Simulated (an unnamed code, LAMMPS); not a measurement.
**A faulty run on In2O3 with crystalline order left by the classical run (100 atoms)**

Program: the unnamed code. The cell: 40 In and 60 O.

input.yaml

```yaml
crystal:
  lattice:
    - [11.2005, 0.0, 0.0]
    - [0.0, 11.2005, 0.0]
    - [0.0, 0.0, 11.2005]
  atoms:
    - { symbol: Xx, position: [0.37801, 0.35837, 0.89852] }
    - { symbol: In, position: [0.39562, 0.46279, 0.39013] }
    - { symbol: In, position: [0.13526, 0.51269, 0.45948] }
    - { symbol: In, position: [0.87251, 0.5376, 0.07004] }
    - { symbol: In, position: [0.62573, 0.39967, 0.13967] }
    - { symbol: In, position: [0.90468, 0.56645, 0.70041] }
    - { symbol: In, position: [0.67574, 0.488, 0.44112] }
    - { symbol: In, position: [0.92346, 0.146, 0.07429] }
    - { symbol: In, position: [0.86334, 0.85382, 0.97751] }
    - { symbol: In, position: [0.62809, 0.62811, 0.9476] }
    - { symbol: In, position: [0.88036, 0.3229, 0.27768] }
    - { symbol: In, position: [0.64316, 0.44096, 0.76432] }
    - { symbol: In, position: [0.43492, 0.9354, 0.94633] }
    - { symbol: In, position: [0.17004, 0.102, 0.83931] }
    - { symbol: In, position: [0.87103, 0.25507, 0.5889] }
    - { symbol: In, position: [0.16853, 0.90207, 0.04691] }
    - { symbol: In, position: [0.14531, 0.82518, 0.74227] }
    - { symbol: In, position: [0.37575, 0.00797, 0.58299] }
    [... 76 atom lines left out ...]
    - { symbol: O, position: [0.55891, 0.26789, 0.78628] }
    - { symbol: O, position: [0.96105, 0.52946, 0.88994] }
    - { symbol: O, position: [0.22017, 0.65855, 0.79054] }
    - { symbol: O, position: [0.52558, 0.15808, 0.51415] }
    - { symbol: O, position: [0.0555, 0.46723, 0.62109] }
    - { symbol: O, position: [0.07366, 0.06081, 0.00403] }
kpoints:
  mp_grid: { grid: [1, 1, 1] }
hamiltonian:
  xc: pbe
scf:
  occupations: { method: gaussian, width: 0.05 }
  max_iter: 60
output:
  forces: true
```

Launch:

```
dft run input.yaml --threads 4 --pin off --max-ram 8192MiB --backend cpu --events-out ev --progress --plain --runs-dir out
```

Output:

```text
Error: YAML parse error: error: line 7 column 17: `Xx` is not an element symbol (H … Og, case-exact)
 --> <input>:7:17
  |
5 |     - [0.0, 0.0, 11.2005]
6 |   atoms:
7 |     - { symbol: Xx, position: [0.37801, 0.35837, 0.89852] }
  |                 ^ `Xx` is not an element symbol (H … Og, case-exact)
8 |     - { symbol: In, position: [0.39562, 0.46279, 0.39013] }
9 |     - { symbol: In, position: [0.13526, 0.51269, 0.45948] }
  |
```

Wall time 0.02 s (4 threads of Arm Neoverse V2, shared host); peak memory 0.02 GiB.

What is at fault here, and what would mend it?

An unknown element: crystal.atoms[0].symbol = "Xx".

The fix is to type the element's symbol rightly.

The program refused it before any cycle.

[Logs are printed without paths, hosts, clocks, repeated set-up lines and the standing remarks that a program may print on its own settings, such as how far it seeks lower states.]

[Hosts, paths, dates, database ids (printed as entryN), source tags and the programs' standing remarks are cut or masked in the printed files.]
